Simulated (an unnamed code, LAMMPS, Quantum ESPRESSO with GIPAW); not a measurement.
# Melt-quench, DFT and GIPAW on a model aluminoborosilicate glass, part 2 of 4

LAMMPS, the unnamed code and Quantum ESPRESSO with GIPAW; PBE.

So far: Making the glass.

### 2. Relaxing the model

Shieldings move by ppm for hundredths of an ångström, so the atoms must first be relaxed by DFT. Cell and atoms are free.

This step: DFT, PBE, plane waves, PAW, scalar-relativistic, relaxation; PAW set soft_1 (unnamed code).

Input file input.yaml:

```yaml
crystal:
  lattice:
    - [8.2229, 0.0, 0.0]
    - [0.0, 8.2229, 0.0]
    - [0.0, 0.0, 8.2229]
  atoms:
    - { symbol: Si, position: [0.286138, 0.632739, 0.169524] }
    - { symbol: Si, position: [0.836644, 0.907309, 0.970949] }
    - { symbol: Al, position: [0.449792, 0.861389, 0.406274] }
    - { symbol: Al, position: [0.190269, 0.98114, 0.042632] }
    - { symbol: Al, position: [0.771715, 0.031852, 0.509253] }
    - { symbol: Al, position: [0.993268, 0.175871, 0.789287] }
    - { symbol: B, position: [0.379067, 0.293197, 0.094061] }
    - { symbol: B, position: [0.263519, 0.246636, 0.526606] }
    - { symbol: B, position: [0.928894, 0.631252, 0.196465] }
    - { symbol: B, position: [0.098463, 0.940874, 0.394438] }
    - { symbol: B, position: [0.634461, 0.109256, 0.200784] }
    - { symbol: B, position: [0.674765, 0.769954, 0.667821] }
    - { symbol: Ca, position: [0.97913, 0.264596, 0.199405] }
    - { symbol: Ca, position: [0.584623, 0.426491, 0.400093] }
    - { symbol: Na, position: [0.899773, 0.429158, 0.554826] }
    - { symbol: Na, position: [0.537614, 0.120646, 0.811894] }
    - { symbol: Na, position: [0.710677, 0.476076, 0.931252] }
    - { symbol: Na, position: [0.216773, 0.479059, 0.805765] }
    - { symbol: O, position: [0.286629, 0.170231, 0.022421] }
    - { symbol: O, position: [0.01092, 0.992555, 0.911439] }
    - { symbol: O, position: [0.66876, 0.604709, 0.63757] }
    - { symbol: O, position: [0.143359, 0.221892, 0.644705] }
    - { symbol: O, position: [0.952516, 0.920773, 0.478041] }
    - { symbol: O, position: [0.873341, 0.751362, 0.089788] }
    - { symbol: O, position: [0.616234, 0.879806, 0.550719] }
    - { symbol: O, position: [0.335917, 0.457928, 0.084404] }
    - { symbol: O, position: [0.090971, 0.988969, 0.231607] }
    - { symbol: O, position: [0.813112, 0.150496, 0.678929] }
    - { symbol: O, position: [0.738126, 0.833586, 0.812464] }
    - { symbol: O, position: [0.21696, 0.288331, 0.369373] }
    - { symbol: O, position: [0.73615, 0.051457, 0.064125] }
    - { symbol: O, position: [0.42641, 0.251476, 0.570262] }
    - { symbol: O, position: [0.251562, 0.917686, 0.463312] }
    - { symbol: O, position: [0.826113, 0.514348, 0.260863] }
    - { symbol: O, position: [0.523894, 0.981153, 0.251414] }
    - { symbol: O, position: [0.282458, 0.787638, 0.042552] }
    - { symbol: O, position: [0.974223, 0.338948, 0.921057] }
    - { symbol: O, position: [0.739449, 0.153685, 0.338749] }
    - { symbol: O, position: [0.412717, 0.666479, 0.319257] }
    - { symbol: O, position: [0.535459, 0.253592, 0.150695] }
    - { symbol: O, position: [0.095598, 0.622197, 0.229831] }
  symmetry: { detect: false }
kpoints:
  mp_grid: { grid: [2, 2, 2] }
scf:
  occupations: { method: fermi_dirac, width: 0.05 }
hamiltonian:
  xc: pbe
  pseudopotentials: { kind: paw, paw: { folder: soft_1 } }
output:
  forces: true
  stress: true
relax:
  f_tol: 0.04
  max_steps: 100
  escape_saddle: false
  cell: { stress_tol: 0.4, fix: [] }
```

Command:

```sh
$ dft run input.yaml --threads 4 --pin off --max-ram 14336MiB --backend cpu --events-out ev --progress --plain --runs-dir out
```

Numbers of over 12 decimals in the logs are rounded to 6 here.

The log of the run:

```text
Engine: dft, aarch64-unknown-linux-gnu
Pseudopotentials: kind: paw
Pseudopotential: Si, paw, valence charge 4, recommended cutoff 420 eV (normal), soft_1/Si.paw
Pseudopotential: Al, paw, valence charge 3, recommended cutoff 420 eV (normal), soft_1/Al.paw
Pseudopotential: B, paw, valence charge 3, recommended cutoff 420 eV (normal), soft_1/B.paw
Pseudopotential: Ca, paw, valence charge 10, recommended cutoff 420 eV (normal), soft_1/Ca.paw
Pseudopotential: Na, paw, valence charge 9, recommended cutoff 420 eV (normal), soft_1/Na.paw
Pseudopotential: O, paw, valence charge 6, recommended cutoff 420 eV (normal), soft_1/O.paw
Functional definition: PBE
  parameter kappa = 0.804
  parameter beta = 0.066725
  exchange = pbe_x(kappa = kappa, mu = beta*pi^2/3)
  correlation = pbe_c(beta = beta)
Crystal: 41 atoms, lattice volume = 556.000 Å³
Basis set: ecut = 420 eV, 10827 PW (Γ), exchange–correlation on 120×120×120 points (8 copies of the dense FFT grid, shifted against one another)
Bands: 157, of which v1, the nominal top of the filled ones, is band 116 counted from 1 (115 counted from 0)
Symmetry: 1 space group operations
k-points: 8
Non-local potential: Si, projectors of the file, l = 0: 2, l = 1: 2, l = 2: 1
Non-local potential: Al, projectors of the file, l = 0: 2, l = 1: 2, l = 2: 1
Non-local potential: B, projectors of the file, l = 0: 2, l = 1: 2, l = 2: 1
Non-local potential: Ca, projectors of the file, l = 0: 3, l = 1: 2, l = 2: 2
Non-local potential: Na, projectors of the file, l = 0: 3, l = 1: 2, l = 2: 1
Non-local potential: O, projectors of the file, l = 0: 2, l = 1: 2, l = 2: 1
PAW form: soft (Blöchl's): semilocal exchange-correlation on the pseudo side does not see the compensation charge
PAW one-centre angular grid: Si, 110 points (default); XC on 64 Gauss nodes
PAW one-centre angular grid: Al, 110 points (default); XC on 64 Gauss nodes
PAW one-centre angular grid: B, 110 points (default); XC on 64 Gauss nodes
PAW one-centre angular grid: Ca, 110 points (default); XC on 64 Gauss nodes
PAW one-centre angular grid: Na, 110 points (default); XC on 64 Gauss nodes
PAW one-centre angular grid: O, 110 points (default); XC on 64 Gauss nodes
Initial density: superposition of atomic densities (chi_scale 0.1, normalization cell, long waves 3 % of neutral atoms (reshape's long-wave potential 1.03 eV rms, cloud 2.42 Å wide))
Initial wavefunctions: pseudopotential atomic-orbital guess
Functional: x = pbe(κ = 0.804, μ = 0.219515), c = pbe(β = 0.066725)
SCF iter   1: F=—  HF=-27054.816220 eV  |F-HF|=—  |Δ(HF+E_count)|=         —  Δρ=9.26e-2  dr2=7.64e1  ethr=3.10e-3  ⟨swp⟩=11.0  Hψ=6517  notcnv=0  defer=190
preconditioner: auto → LDOS  [metal: Δε(μ)=0.042 eV  Ē_g=13.446 eV  σ=0.050 eV  W_gap=0.20  n_scr=122 (ndim 8)  ℏωp=21.4 eV  f_vac=0.075  D(μ)=16.59/eV (n_scr^D=122)  β→1.0]
SCF iter   2: F=—  HF=-27045.546130 eV  |F-HF|=—  |Δ(HF+E_count)|=    9.27e0  Δρ=1.09e-1  dr2=5.45e1  ethr=3.10e-3  ⟨swp⟩=4.4  Hψ=3526  notcnv=0  defer=229
preconditioner: auto → Resta (q_TF=auto, 2.358 Å⁻¹)  ε∞=3.2  [insulator: Δε(μ)=0.262 eV  Ē_g=15.706 eV  σ=0.050 eV  W_gap=0.83  n_scr=122 (ndim 8)  ℏωp=23.1 eV  f_vac=0.171  D(μ)=1.27/eV (n_scr^D=0)  ε∞_Penn≈3.2  β→0.5]
SCF iter   3: F=—  HF=-27032.953861 eV  |F-HF|=—  |Δ(HF+E_count)|=    1.26e1  Δρ=2.69e-2  dr2=4.37e0  ethr=3.10e-3  ⟨swp⟩=4.5  Hψ=2818  notcnv=0  defer=236
SCF iter   4: F=—  HF=-27032.074801 eV  |F-HF|=—  |Δ(HF+E_count)|=   8.79e-1  Δρ=9.48e-3  dr2=6.53e-1  ethr=1.89e-3  ⟨swp⟩=2.0  Hψ=2055  notcnv=0  defer=289
SCF iter   5: F=—  HF=-27032.012198 eV  |F-HF|=—  |Δ(HF+E_count)|=   6.26e-2  Δρ=4.20e-3  dr2=1.23e-1  ethr=2.82e-4  ⟨swp⟩=3.5  Hψ=1616  notcnv=0  defer=289
SCF iter   6: F=—  HF=-27032.011644 eV  |F-HF|=—  |Δ(HF+E_count)|=   5.54e-4  Δρ=1.55e-3  dr2=1.68e-2  ethr=5.32e-5  ⟨swp⟩=2.6  Hψ=1959  notcnv=0  defer=286
[...]
E_local      = -18050.234573  (includes V_loc(G=0)·N_el)
  E_nonlocal   = 2632.638248
  E_hartree    = 6518.170631
  E_xc         = -2522.627962
  E_vxc        = -3067.389438  (∫ρ·V_xc dr)
  E_paw        = -10031.764221  (= ΣΔE_a)
  E_vpaw       = -1587.549360  (= ΣTr[D̂ρ^β])
  E_aug_tail   = 0.018334  (compensation charges beyond the density's cutoff)
  E_ewald      = -10953.547392
  E_smearing   = -0.000000  (= −TS)
  E_closure    = -0.000000  (closes the sum)
  Σ components = -27035.749245   (vs F -27035.749245, Δ=0.00e0)
--- Forces (eV/Å), atoms counted from 1 ---
  atom   1  Si     0.01583191     0.01092945    -0.00810497
  atom   2  Si     0.01449718    -0.00554691    -0.00997521
  atom   3  Al    -0.00368047    -0.00639308    -0.00632536
  atom   4  Al     0.00947052     0.01076395     0.00271234
  atom   5  Al     0.00319513    -0.00475346    -0.00355675
  atom   6  Al    -0.00303101    -0.01998779    -0.00159392
  atom   7  B      0.02134337    -0.00298902     0.00236169
  atom   8  B     -0.00868300    -0.00191314     0.00160719
  atom   9  B      0.02254104     0.00636783     0.00755528
  atom  10  B      0.00352410    -0.00421658    -0.00587518
  atom  11  B      0.00434156    -0.00163354    -0.00014883
  atom  12  B     -0.02144313     0.01201737     0.00805197
  atom  13  Ca     0.00083806    -0.00437914    -0.00856193
  atom  14  Ca    -0.00047433    -0.00500385    -0.00034494
[...]
atom  37  O      0.00398012     0.00918687     0.00924644
  atom  38  O     -0.00193437     0.00011119    -0.00039395
  atom  39  O      0.00196549    -0.00423520    -0.00116896
  atom  40  O     -0.01073909    -0.00053551    -0.00468126
  atom  41  O     -0.00923058     0.00150001    -0.00471508
  max |Σ_I F_I| component: 1.51e-5 eV/Å
--- Stress (GPa, compression-positive) ---
       -0.210631      -0.039028       0.002739
       -0.039027      -0.180453       0.063172
        0.002736       0.063176      -0.265680
  P = ⅓ Tr σ = -0.2189 GPa (-2.189 kbar)
--- Relaxed structure (38 steps of the walk, 36 accepted, 1 SCFs on fresh bases) ---
  F+E_penalty+E_count = -27035.74924459 eV   max|allowed force component| = 2.440e-2 eV/Å   (the final SCF, on the basis selected at the relaxed cell)
  cell:  # Å, volume = 492.4021 Å³
    - [8.076144, -0.088813, 0.068244]
    - [-0.088813, 8.072133, 0.349365]
    - [0.068244, 0.349365, 7.569819]
  atoms:
    - { symbol: Si, position: [0.290557, 0.629111, 0.147185] }
    - { symbol: Si, position: [0.824646, 0.911014, 0.975732] }
    - { symbol: Al, position: [0.434072, 0.834096, 0.415399] }
    - { symbol: Al, position: [0.195811, 0.988605, 0.059164] }
    - { symbol: Al, position: [0.778829, 0.016317, 0.506968] }
    - { symbol: Al, position: [0.969174, 0.220441, 0.746966] }
    - { symbol: B, position: [0.366338, 0.295833, 0.122178] }
    - { symbol: B, position: [0.263942, 0.258404, 0.473747] }
    - { symbol: B, position: [0.931578, 0.626133, 0.203108] }
    - { symbol: B, position: [0.101819, 0.910357, 0.437951] }
    - { symbol: B, position: [0.608328, 0.103336, 0.187802] }
    - { symbol: B, position: [0.659346, 0.730470, 0.693075] }
    - { symbol: Ca, position: [0.995828, 0.286297, 0.184255] }
    - { symbol: Ca, position: [0.618309, 0.399749, 0.431388] }
    - { symbol: Na, position: [1.046427, 0.692366, 0.750752] }
    - { symbol: Na, position: [0.504205, 0.093228, 0.792993] }
    - { symbol: Na, position: [0.698591, 0.461382, 0.952040] }
    - { symbol: Na, position: [0.284261, 0.406459, 0.772970] }
    - { symbol: O, position: [0.290135, 0.183676, -0.000609853] }
    - { symbol: O, position: [0.00124833, 1.019034, 0.909721] }
    - { symbol: O, position: [0.618940, 0.574539, 0.673059] }
    - { symbol: O, position: [0.107432, 0.244787, 0.557786] }
    - { symbol: O, position: [0.951270, 0.886971, 0.526464] }
    - { symbol: O, position: [0.886575, 0.783673, 0.137298] }
    - { symbol: O, position: [0.604714, 0.864540, 0.572098] }
    - { symbol: O, position: [0.350275, 0.475018, 0.037298] }
    - { symbol: O, position: [0.109126, 0.992231, 0.271103] }
    - { symbol: O, position: [0.776690, 0.168692, 0.657280] }
    - { symbol: O, position: [0.761727, 0.780780, 0.830338] }
    - { symbol: O, position: [0.263346, 0.290405, 0.289140] }
    - { symbol: O, position: [0.682672, 0.038144, 0.017701] }
    - { symbol: O, position: [0.404669, 0.256867, 0.567327] }
[...]
- { symbol: O, position: [0.980386, 0.384407, 0.879480] }
    - { symbol: O, position: [0.749978, 0.129500, 0.304282] }
    - { symbol: O, position: [0.418798, 0.645327, 0.311369] }
    - { symbol: O, position: [0.542095, 0.271726, 0.143294] }
    - { symbol: O, position: [0.098792, 0.589484, 0.228438] }
[key lines of the parts left out:]
SCF converged after 5 iterations
Free energy (F): -27035.749245 eV
Fermi energy:    5.935893 eV
```

The job ended after 7.5 min (4 threads of Arm Neoverse V2, shared host; peak memory 2.2 GiB; 29 min of CPU time).

Relaxation path (22 of 39):

| step | energy less that of the first step (eV) | largest force component (eV/Å) | pressure (GPa) | volume (Å³) |
| --- | --- | --- | --- | --- |
| 1 | 0.0000 | 3.0537 | -3.44 | 556.00 |
| 3 | -2.3714 | 1.6971 | 0.73 | 519.40 |
| 5 | -2.7621 | 0.4261 | 0.59 | 514.78 |
| 6 | -2.9169 | 0.2316 | 0.25 | 513.35 |
| 8 | -3.0901 | 0.1458 | -0.03 | 510.38 |
| 10 | -3.1474 | 0.1184 | -0.06 | 508.28 |
| 12 | -3.2090 | 0.3587 | -0.14 | 504.22 |
| 14 | -3.0724 | 4.2087 | 0.48 | 490.75 |
| 15 | -3.5290 | 0.8774 | -0.03 | 495.66 |
| 17 | -3.6433 | 0.3276 | -0.01 | 497.68 |
| 19 | -3.6839 | 0.1519 | 0.00 | 497.35 |
| 21 | -3.7078 | 0.0873 | -0.06 | 496.73 |
| 23 | -3.7180 | 0.0689 | -0.01 | 496.80 |
| 25 | -3.7344 | 0.1039 | 0.00 | 497.36 |
| 26 | -3.7455 | 0.1250 | 0.07 | 496.47 |
| 28 | -3.7548 | 0.0515 | -0.03 | 496.00 |
| 30 | -3.7648 | 0.1019 | -0.06 | 493.96 |
| 32 | -3.7761 | 0.1312 | 0.02 | 492.58 |
| 34 | -3.7788 | 0.1007 | -0.01 | 492.60 |
| 35 | -3.7817 | 0.0597 | 0.03 | 492.01 |
| 37 | -3.7823 | 0.0583 | 0.01 | 492.26 |
| 39* | -3.7332 | 0.0244 | -0.22 | 492.40 |

Relaxation steps marked * repeat the geometry before them on a plane-wave basis chosen anew for their cell, so energy and pressure can jump there. Other such steps can lie between the rows shown. Relaxation steps 14, 18 were tried and not accepted.

| cell as run | before | after | change |
| --- | --- | --- | --- |
| a (Å) | 8.223 | 8.077 | -1.8 % |
| b (Å) | 8.223 | 8.080 | -1.7 % |
| c (Å) | 8.223 | 7.578 | -7.8 % |
| α (°) | 90.00 | 84.89 | -5.7 % |
| β (°) | 90.00 | 89.03 | -1.1 % |
| γ (°) | 90.00 | 91.24 | +1.4 % |
| volume (Å³/atom) | 13.56 | 12.01 | -11.4 % |

The atoms that moved most (Å, as changes of fractional coordinates times the final cell):

| atom | dx | dy | dz | length |
| --- | --- | --- | --- | --- |
| Na15 | 1.174 | 2.180 | 1.585 | 2.940 |
| Na18 | 0.549 | -0.603 | -0.269 | 0.859 |
| O22 | -0.298 | 0.158 | -0.652 | 0.734 |
| O33 | -0.089 | -0.565 | 0.437 | 0.720 |
| O30 | 0.369 | -0.015 | -0.603 | 0.707 |
| O31 | -0.434 | -0.119 | -0.360 | 0.576 |
| O21 | -0.397 | -0.227 | 0.255 | 0.524 |
| Al6 | -0.201 | 0.347 | -0.306 | 0.505 |

[end of part 2 of 4]

[Banner, clock, file and message-heading lines were taken out of the pw.x and gipaw.x logs.]

[Logs are printed without paths, hosts, clocks, repeated set-up lines and the standing remarks that a program may print on its own settings, such as how far it seeks lower states.]

[Hosts, paths, dates, database ids (printed as entryN), source tags and the programs' standing remarks are cut or masked in the printed files.]

[Where a shifted k mesh is named, it is that of the shielding runs; field gradients and relaxations by the unnamed code can have run on the unshifted mesh.]

[This study's Quantum ESPRESSO runs used a patched development version (8.0dev).]
